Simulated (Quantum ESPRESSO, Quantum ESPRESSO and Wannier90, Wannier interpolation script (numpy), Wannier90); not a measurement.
# honeycomb GaAs sheet capped with Cl on both sides: intrinsic spin Hall effect

Wanted: a Wannier model of honeycomb GaAs sheet capped with Cl on both sides with spin–orbit coupling and its spin Hall conductivity.

Main program and level: Quantum ESPRESSO and Wannier90; PBE, plane waves, spinors with spin–orbit coupling; Wannier interpolation.

## 1. The structure

The cell holds 4 atoms: 1 Ga, 1 As and 2 Cl. Cell: a = 4.245 Å, b = 4.245 Å, c = 18.050 Å, α = 90.0°, β = 90.0°, γ = 120.0°. own sheet built from covalent radii, 13 A of vacuum; start for a relaxation. Vacuum lies along c.

 

## 2. Coarse relaxation

The built sheet is only a guess, so atoms and in-plane cell are relaxed first, cheaply: no spin–orbit coupling and a coarse mesh. The height of the cell is held.

relax.in

```
&control
  calculation = 'vc-relax', prefix = 'w', outdir = './tmp', pseudo_dir = './pseudo', forc_conv_thr = 2e-03, etot_conv_thr = 1e-5, nstep = 45
/
&system
  ibrav = 0, nat = 4, ntyp = 3
  ecutwfc = 76
  occupations = 'smearing', smearing = 'fd', degauss = 0.003675
/
&electrons
  conv_thr = 1e-09, mixing_beta = 0.4, electron_maxstep = 100
/
&ions
/
&cell
  cell_dofree = '2Dxy', press_conv_thr = 2.0
/
CELL_PARAMETERS angstrom
 4.2449490000 0.0000000000 0.0000000000
 -2.1224740000 3.6762340000 0.0000000000
 0.0000000000 0.0000000000 18.0500000000
ATOMIC_SPECIES
 Ga 1.0 Ga.upf
 As 1.0 As.upf
 Cl 1.0 Cl.upf
ATOMIC_POSITIONS crystal
 Ga 0.3333333300 0.6666666700 0.5162049900
 As 0.6666666700 0.3333333300 0.4829639900
 Cl 0.3333333300 0.6666666700 0.6403047100
 Cl 0.6666666700 0.3333333300 0.3605263200
K_POINTS automatic
 5 5 1 0 0 0
```

Launch:

```
OMP_NUM_THREADS=1 mpirun -n 4 pw.x -nk 4 -in relax.in > relax.out
```

Log:

```text
[excerpt: banner, timings and solver notes left out]
Program PWSCF v.7.5 starts
     bravais-lattice index     =            0
     lattice parameter (alat)  =       8.0218  a.u.
     unit-cell volume          =    1900.8569 (a.u.)^3
     number of atoms/cell      =            4
     number of atomic types    =            3
     number of electrons       =        42.00
     number of Kohn-Sham states=           25
[...]
Called by electrons:
     Called by c_bands:
     Called by *egterg:
     Called by h_psi:
                                        0.00s GPU  (     856 calls)
     General routines
     Parallel routines
=------------------------------------------------------------------------------=
   JOB DONE.
=------------------------------------------------------------------------------=
=------------------------------------------------------------------------------=
   JOB DONE.
=------------------------------------------------------------------------------=
[key lines of the parts left out:]
!    total energy              =    -430.85324438 Ry
the Fermi energy is    -2.0814 ev
convergence has been achieved in  13 iterations
```

The job ended after 3.9 min (4 MPI ranks of Arm Neoverse V1, shared host; 15 min of CPU time).

Over 10 geometries the lattice constant goes from 4.245 to 4.183 Å and the thickness between the outer atoms from 5.05 to 5.10 Å; the total force ends at 0.056 eV/Å.

## 3. Relaxation

A finer mesh and a tighter force limit carry the relaxation on; a new start also renews the basis for the changed cell.

relax.in

```
&control
  calculation = 'vc-relax', prefix = 'w', outdir = './tmp', pseudo_dir = './pseudo', forc_conv_thr = 4e-04, etot_conv_thr = 1e-5, nstep = 45
/
&system
  ibrav = 0, nat = 4, ntyp = 3
  ecutwfc = 76
  occupations = 'smearing', smearing = 'fd', degauss = 0.003675
/
&electrons
  conv_thr = 1e-09, mixing_beta = 0.4, electron_maxstep = 100
/
&ions
/
&cell
  cell_dofree = '2Dxy', press_conv_thr = 0.5
/
CELL_PARAMETERS angstrom
 4.1833045636 0.0000000000 0.0000000000
 -2.0916522818 3.6228480239 0.0000000000
 0.0000000000 0.0000000000 18.0500000000
ATOMIC_SPECIES
 Ga 1.0 Ga.upf
 As 1.0 As.upf
 Cl 1.0 Cl.upf
ATOMIC_POSITIONS crystal
 Ga 0.3333333333 0.6666666667 0.5207431203
 As 0.6666666667 0.3333333333 0.4800078668
 Cl 0.3333333333 0.6666666667 0.6407898546
 Cl 0.6666666667 0.3333333333 0.3584591683
K_POINTS automatic
 6 6 1 0 0 0
```

Log:

```text
[excerpt: banner, timings and solver notes left out]
[banner, memory and clock lines left out]
     bravais-lattice index     =            0
     lattice parameter (alat)  =       7.9053  a.u.
     unit-cell volume          =    1846.0498 (a.u.)^3
     number of atoms/cell      =            4
     number of atomic types    =            3
     number of electrons       =        42.00
     number of Kohn-Sham states=           25
[...]
total   stress  (Ry/bohr**3)                   (kbar)     P=       -0.74
  -0.00000244  -0.00000000  -0.00000000           -0.36       -0.00       -0.00
   0.00000000  -0.00000244  -0.00000000            0.00       -0.36       -0.00
  -0.00000000  -0.00000000  -0.00001028           -0.00       -0.00       -1.51
     XML data file, charge density, pseudopotentials, collected wavefunctions
                                        0.00s GPU  (     739 calls)
                                        0.00s GPU  (     739 calls)
[key lines of the parts left out:]
!    total energy              =    -430.85442651 Ry
the Fermi energy is    -2.0232 ev
convergence has been achieved in  13 iterations
```

It took 3.5 min on 4 MPI ranks; 14 min of CPU time.

Over 10 geometries the lattice constant goes from 4.183 to 4.165 Å and the thickness between the outer atoms from 5.10 to 5.09 Å; the total force ends at 0.013 eV/Å.

## 4. Self-consistent run

A spin Hall current needs spin–orbit coupling here, so the states are spinors from the start. The run fixes the density and the energy scale for the windows of the Wannier step.

scf.in

```
&control
  calculation = 'scf', prefix = 'w', outdir = './tmp', pseudo_dir = './pseudo'
/
&system
  ibrav = 0, nat = 4, ntyp = 3
  ecutwfc = 71
  occupations = 'smearing', smearing = 'fd', degauss = 0.003675
  nbnd = 55
  noncolin = .true., lspinorb = .true.
/
&electrons
  conv_thr = 1e-09, mixing_beta = 0.4, mixing_mode = 'plain', electron_maxstep = 100
/
CELL_PARAMETERS angstrom
 4.16514033 0.00000000 0.00000000
 -2.08257017 3.60711734 0.00000000
 0.00000000 0.00000000 18.05000000
ATOMIC_SPECIES
 Ga 1.0 Ga.upf
 As 1.0 As.upf
 Cl 1.0 Cl.upf
ATOMIC_POSITIONS crystal
 Ga 0.33333333 0.66666667 0.52059174
 As 0.66666667 0.33333333 0.48016391
 Cl 0.33333333 0.66666667 0.64051262
 Cl 0.66666667 0.33333333 0.35873175
K_POINTS automatic
 6 6 1 0 0 0
```

Launch:

```
OMP_NUM_THREADS=1 mpirun -n 4 pw.x -nk 4 -in scf.in > scf.out
```

Log:

```text
[excerpt: banner, timings and solver notes left out]
[banner, memory and clock lines left out]
     bravais-lattice index     =            0
     lattice parameter (alat)  =       7.8710  a.u.
     unit-cell volume          =    1830.0532 (a.u.)^3
     number of atoms/cell      =            4
     number of atomic types    =            3
     number of electrons       =        42.00
     number of Kohn-Sham states=           55
     kinetic-energy cutoff     =      71.0000  Ry
     charge density cutoff     =     284.0000  Ry
     scf convergence threshold =      1.0E-09
     mixing beta               =       0.4000
     number of iterations used =            8  plain     mixing
     Exchange-correlation= PBE
                           (   1   4   3   4   0   0   0)
     Non magnetic calculation with spin-orbit
     celldm(1)=   7.870974  celldm(2)=   0.000000  celldm(3)=   0.000000
     celldm(4)=   0.000000  celldm(5)=   0.000000  celldm(6)=   0.000000
     crystal axes: (cart. coord. in units of alat)
               a(1) = (   1.000000   0.000000   0.000000 )
               a(2) = (  -0.500000   0.866025   0.000000 )
               a(3) = (   0.000000   0.000000   4.333587 )
     reciprocal axes: (cart. coord. in units 2 pi/alat)
               b(1) = (  1.000000  0.577350 -0.000000 )
               b(2) = (  0.000000  1.154701  0.000000 )
               b(3) = (  0.000000 -0.000000  0.230756 )
     PseudoPot. # 1 for Ga read from file:
     ./pseudo/Ga.upf
     Pseudo is Norm-conserving + core correction, Zval = 13.0
     Generated using ONCVPSP code by D. R. Hamann
     PseudoPot. # 2 for As read from file:
     ./pseudo/As.upf
     Pseudo is Norm-conserving + core correction, Zval = 15.0
     Generated using ONCVPSP code by D. R. Hamann
     PseudoPot. # 3 for Cl read from file:
     ./pseudo/Cl.upf
     Pseudo is Norm-conserving + core correction, Zval =  7.0
     Generated using ONCVPSP code by D. R. Hamann
     atomic species   valence    mass     pseudopotential
     Ga               13.00     1.00000     Ga( 1.00)
     As               15.00     1.00000     As( 1.00)
     Cl                7.00     1.00000     Cl( 1.00)
      6 Sym. Ops. (no inversion) found
   Cartesian axes
     site n.     atom                  positions (alat units)
         1        Ga     tau(   1) = (  -0.0000000   0.5773503   2.2560298  )
[... cut ...]
    -2.9811  -2.9803  -0.2143  -0.2002   0.2611   0.2727   2.8014   2.8368
     4.3379   4.3739   4.4113   4.4159   4.7092   4.7160   5.1572
          k = 0.0000-0.5774 0.0000 ( 18444 PWs)   bands (ev):
   -38.5845 -38.5845 -38.4374 -38.4374 -37.8676 -37.8676 -37.7913 -37.7913
   -37.6719 -37.6719 -17.6975 -17.6975 -17.4673 -17.4673 -17.1430 -17.1430
   -16.8970 -16.8970 -16.7017 -16.7017 -16.6664 -16.6664 -15.9585 -15.9585
   -12.5378 -12.5378  -8.6601  -8.6601  -6.7904  -6.7904  -5.7931  -5.7931
    -5.3893  -5.3893  -4.6821  -4.6821  -4.3925  -4.3925  -4.1863  -4.1863
    -3.0979  -3.0979  -0.3754  -0.3754   0.4565   0.4565   2.4774   2.4774
     4.8968   4.8968   4.9754   4.9754   5.7562   5.7563   5.9852
          k = 0.1667 0.2887 0.0000 ( 18509 PWs)   bands (ev):
   -38.5849 -38.5848 -38.4381 -38.4380 -37.8681 -37.8681 -37.7916 -37.7916
   -37.6728 -37.6727 -17.7355 -17.7332 -17.4800 -17.4759 -17.1509 -17.1443
   -16.9025 -16.8970 -16.7093 -16.6954 -16.6693 -16.6653 -16.0189 -16.0166
   -12.9241 -12.9219  -8.0477  -8.0164  -6.4175  -6.3796  -5.6735  -5.6384
    -5.3214  -5.3066  -4.3891  -4.3670  -4.3010  -4.2973  -3.9108  -3.8878
    -3.1406  -3.1201   0.1116   0.1335   0.7844   0.8723   2.1495   2.1996
     3.3539   3.3952   4.2746   4.3107   4.4455   4.4489   5.0263
          k = 0.1667 0.4811 0.0000 ( 18462 PWs)   bands (ev):
   -38.5847 -38.5846 -38.4375 -38.4375 -37.8678 -37.8678 -37.7914 -37.7914
   -37.6720 -37.6719 -17.6993 -17.6958 -17.4695 -17.4652 -17.1488 -17.1365
   -16.9000 -16.8942 -16.7130 -16.6884 -16.6710 -16.6641 -15.9601 -15.9591
   -12.5473 -12.5459  -8.5490  -8.5208  -6.7233  -6.7080  -5.9733  -5.9126
    -5.5903  -5.5448  -4.6579  -4.6558  -4.4084  -4.3824  -4.2110  -4.1758
    -3.4551  -3.4421   0.3547   0.3888   1.0145   1.0894   2.6883   2.7081
     3.9666   3.9844   4.5182   4.5327   5.4446   5.4512   5.9915
          k = 0.3333 0.5774 0.0000 ( 18516 PWs)   bands (ev):
   -38.5849 -38.5849 -38.4379 -38.4378 -37.8681 -37.8680 -37.7917 -37.7917
   -37.6724 -37.6723 -17.6883 -17.6831 -17.4669 -17.4607 -17.1497 -17.1316
   -16.9004 -16.8923 -16.7175 -16.6781 -16.6771 -16.6632 -15.9415 -15.9411
   -12.3980 -12.3969  -8.6769  -8.6339  -6.6852  -6.6814  -6.3633  -6.2976
    -5.6715  -5.6253  -4.7531  -4.7479  -4.4051  -4.3486  -4.3043  -4.2357
    -3.7480  -3.7431   0.5037   0.5220   2.1113   2.2288   3.5347   3.5459
     3.5543   3.5935   4.2834   4.3917   5.0586   5.0837   6.4649
     the Fermi energy is    -1.9924 ev
!    total energy              =    -430.77088980 Ry
     estimated scf accuracy    <          1.8E-10 Ry
     smearing contrib. (-TS)   =      -0.00000305 Ry
     internal energy E=F+TS    =    -430.77088676 Ry
     The total energy is F=E-TS. E is the sum of the following terms:
     one-electron contribution =   -1407.28443772 Ry
     hartree contribution      =     714.26512645 Ry
     xc contribution           =    -107.20718086 Ry
     ewald contribution        =     369.45560537 Ry
     convergence has been achieved in  12 iterations
     XML data file, charge density, pseudopotentials, collected wavefunctions
                                        0.00s GPU  (     129 calls)
                                        0.00s GPU  (     129 calls)
```

It took 2.1 min on 4 MPI ranks.

Read from the output:

```
Fermi energy : -1.992 eV
```

The run, held to time reversal, converged; its Fermi energy lies at -1.99 eV on this program's zero.

## 5. States along a path

A path that lies mostly off the mesh serves as the test of the interpolation.

bands.in

```
&control
  calculation = 'bands', prefix = 'w', outdir = './tmp', pseudo_dir = './pseudo', verbosity = 'low'
/
&system
  ibrav = 0, nat = 4, ntyp = 3
  ecutwfc = 71
  occupations = 'smearing', smearing = 'fd', degauss = 0.003675
  nbnd = 55
  noncolin = .true., lspinorb = .true.
/
&electrons
  conv_thr = 1e-09, mixing_beta = 0.4, mixing_mode = 'plain', electron_maxstep = 100, diago_full_acc = .true.
/
CELL_PARAMETERS angstrom
 4.16514033 0.00000000 0.00000000
 -2.08257017 3.60711734 0.00000000
 0.00000000 0.00000000 18.05000000
ATOMIC_SPECIES
 Ga 1.0 Ga.upf
 As 1.0 As.upf
 Cl 1.0 Cl.upf
ATOMIC_POSITIONS crystal
 Ga 0.33333333 0.66666667 0.52059174
 As 0.66666667 0.33333333 0.48016391
 Cl 0.33333333 0.66666667 0.64051262
 Cl 0.66666667 0.33333333 0.35873175
K_POINTS crystal_b
4
 0.00000000 0.00000000 0.00000000 10
 0.50000000 0.00000000 0.00000000 10
 0.33333333 0.33333333 0.00000000 10
 0.00000000 0.00000000 0.00000000 10
```

Launch:

```
OMP_NUM_THREADS=1 mpirun -n 4 pw.x -nk 4 -in bands.in > bands.out
```

Log:

```text
[excerpt: banner, timings and solver notes left out]
[banner, memory and clock lines left out]
     bravais-lattice index     =            0
     lattice parameter (alat)  =       7.8710  a.u.
     unit-cell volume          =    1830.0532 (a.u.)^3
     number of atoms/cell      =            4
     number of atomic types    =            3
     number of electrons       =        42.00
     number of Kohn-Sham states=           55
     kinetic-energy cutoff     =      71.0000  Ry
     charge density cutoff     =     284.0000  Ry
     Exchange-correlation= PBE
[...]
-38.5850 -38.5850 -38.4380 -38.4380 -37.8682 -37.8682 -37.7916 -37.7916
   -37.6727 -37.6727 -17.7984 -17.7984 -17.4952 -17.4952 -17.1536 -17.1536
   -16.9038 -16.9038 -16.7038 -16.7038 -16.6656 -16.6656 -16.1156 -16.1156
   -13.3705 -13.3705  -7.7920  -7.7920  -5.5799  -5.5799  -4.9656  -4.9656
    -4.8556  -4.8556  -3.9245  -3.9245  -3.8337  -3.8337  -2.5259  -2.5259
    -2.3434  -2.3434  -1.6429  -1.6429  -0.3133  -0.3133   2.1305   2.1305
     2.2371   2.2371   3.2973   3.2973   3.7268   3.7268   4.1453
     XML data file, pseudopotentials, collected wavefunctions
                                        0.00s GPU  (     755 calls)
                                        0.00s GPU  (     755 calls)
```

It took 7.8 min on 4 MPI ranks.

## 6. Non-self-consistent run

This interface needs every point of a uniform mesh, without symmetry, and many empty states for the outer window.

nscf.in

```
&control
  calculation = 'nscf', prefix = 'w', outdir = './tmp', pseudo_dir = './pseudo', verbosity = 'low'
/
&system
  ibrav = 0, nat = 4, ntyp = 3
  ecutwfc = 71
  occupations = 'smearing', smearing = 'fd', degauss = 0.003675
  nbnd = 173
  noncolin = .true., lspinorb = .true.
  nosym = .true., noinv = .true.
/
&electrons
  conv_thr = 1e-09, mixing_beta = 0.4, mixing_mode = 'plain', electron_maxstep = 100, diago_full_acc = .true.
/
CELL_PARAMETERS angstrom
 4.16514033 0.00000000 0.00000000
 -2.08257017 3.60711734 0.00000000
 0.00000000 0.00000000 18.05000000
ATOMIC_SPECIES
 Ga 1.0 Ga.upf
 As 1.0 As.upf
 Cl 1.0 Cl.upf
ATOMIC_POSITIONS crystal
 Ga 0.33333333 0.66666667 0.52059174
 As 0.66666667 0.33333333 0.48016391
 Cl 0.33333333 0.66666667 0.64051262
 Cl 0.66666667 0.33333333 0.35873175
K_POINTS crystal
16
 0.0000000000 0.0000000000 0.0000000000 0.06250000
 0.0000000000 0.2500000000 0.0000000000 0.06250000
 0.0000000000 0.5000000000 0.0000000000 0.06250000
 ... (the rest of the uniform mesh)
```

Launch:

```
OMP_NUM_THREADS=1 mpirun -n 4 pw.x -nk 4 -in nscf.in > nscf.out
```

Log:

```text
[excerpt: banner, timings and solver notes left out]
[banner, memory and clock lines left out]
     bravais-lattice index     =            0
     lattice parameter (alat)  =       7.8710  a.u.
     unit-cell volume          =    1830.0532 (a.u.)^3
     number of atoms/cell      =            4
     number of atomic types    =            3
     number of electrons       =        42.00
     number of Kohn-Sham states=          173
     kinetic-energy cutoff     =      71.0000  Ry
     charge density cutoff     =     284.0000  Ry
[...]
17.9841  17.9861  18.2060  18.2088  18.3214  18.3277  18.3475  18.3535
    18.6252  18.6267  18.7284  18.7382  19.1547  19.1569  19.5369  19.5456
    19.6132  19.6151  19.8835  19.8952  19.9868  19.9887  20.2371  20.2457
    20.5406  20.5427  20.9536  20.9593  21.4047  21.4128  21.5375  21.5398
    21.7579  21.7612  21.9861  21.9892  22.1799
     the Fermi energy is    -1.9925 ev
     (compare with:    -1.9924 eV, computed in scf)
     XML data file, pseudopotentials, collected wavefunctions
                                        0.00s GPU  (     297 calls)
                                        0.00s GPU  (     297 calls)
```

It took 18 min on 4 MPI ranks.

## 7. The interface to Wannier90

Overlaps between neighbouring points give spreads and the position operator; the spin matrices serve the spin current.

pw2wan.in

```
&inputpp
  outdir = './tmp', prefix = 'w', seedname = 'w'
  write_mmn = .true., write_amn = .true., write_spn = .true., spn_formatted = .true.
/
```

Launch:

```
OMP_NUM_THREADS=1 mpirun -n 4 pw2wannier90.x -in pw2wan.in > pw2wannier90.out
```

Log:

```text
[excerpt: banner, timings and solver notes left out]
[banner, memory and clock lines left out]
     Reading nscf_save data
     ./tmp/w.save/
     IMPORTANT: XC functional enforced from input :
     Exchange-correlation= PBE
                           (   1   4   3   4   0   0   0)
     Any further DFT definition will be discarded
     Please, verify this is what you really want
     Reading collected, re-writing distributed wavefunctions
      Spin CASE ( non-collinear )
  Wannier mode is: standalone
  -----------------
  *** Reading nnkp
  -----------------
[...]
-0.000005    0.577353    2.256022  1  1  1    1.000000
[... cut ...]
  *** Compute  A projections
  Number of local k points =       16
  AMN calculated
  ---------------
  *** Compute  M
  ---------------
  Number of local k points =       16
  MMN calculated
  ------------------
  *** Compute  Spin
  ------------------
  Number of local k points =       16
  SPIN calculated
  *** Orbital terms are not computed
  *** SHC terms are not computed
  ----------------
  *** Write bands
  ----------------
  *** Plot info is not printed
  *** Parity info is not printed
  ------------
  *** Stop pp
  ------------
     Internal routines:
     Internal routines:
```

Run time: 1.9 min. Hardware: 4 MPI ranks.

(Continued in part 2 of 3.)

[Logs and program files are shortened in this print: banners, set-up blocks, solver, clock and traceback lines can be left out without a mark of their own.]

[Logs are printed without paths, hosts, clocks, repeated set-up lines and the standing remarks that a program may print on its own settings, such as how far it seeks lower states.]

[Hosts, paths, dates, database ids (printed as entryN), source tags and the programs' standing remarks are cut or masked in the printed files.]

[Where a cell is said to come from a database of computed structures, the database is the Materials Project.]

[Lattice constants of own cells that a recipe calls measured were typed without a cited source.]
